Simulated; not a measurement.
Entries from a set of simulations; values are calculated unless marked as measured.

## Is BMoPd in the AlB2 type a stable metal?

It takes space group P-6m2 (No. 187, hexagonal). Conventional cell: a = 3.869 Å, b = 3.869 Å, c = 2.820 Å, α = 90.00°, β = 90.00°, γ = 120.00°. Nearest to Mo lie 6 B at 2.64 Å and 6 Pd at 2.64 Å and 2 Mo at 2.82 Å. B has 3 Pd at 2.23 Å and 6 Mo at 2.64 Å nearest. Pd has 3 B at 2.23 Å and 6 Mo at 2.64 Å nearest. Farther neighbours are not listed.

| Property | Result |
| --- | --- |
| method | DFT PBEsol, scalar-relativistic, plane waves, PAW; PAW set soft_1 |
| program | unnamed code |
| settings of one run | cutoff 420 eV, 6×6×8 k-mesh, Methfessel-Paxton occupations, smearing width 0.2 eV, 3×3×2 q-mesh, PAW set soft 1 |
| cost | 5 runs, 2.6 min in all on 4 threads of AMD EPYC 7B13 (Zen 3), shared host (the runs of this entry) |
| notes | The structure was built from a prototype and need not be the compound’s stable phase. The program’s warnings: vibrations at or below zero. The structure is a hand-built model. The structure was built by hand as an ordered model, and its stability against other phases was not tested. |
| phonon run of the rows without a label of their own | PBEsol, q 3×3×2, k 6×6×8 |
| softest mode on the q mesh | -199 cm⁻¹ at q = (0, 0, 0.5) |
| highest frequency, solved or plainly interpolated | 477 cm⁻¹ |

The lattice is dynamically unstable at this level: a mode at q = (0, 0, 0.5) is imaginary, 199i cm⁻¹, so no harmonic coupling constant or resistivity is defined for this structure. These meshes are coarse, and single modes of a metal can move by tens of cm⁻¹ with the k mesh. The phonon runs are not spin-polarised.

[Hosts, paths, dates, database ids (printed as entryN), source tags and the programs' standing remarks are cut or masked in the printed files.]
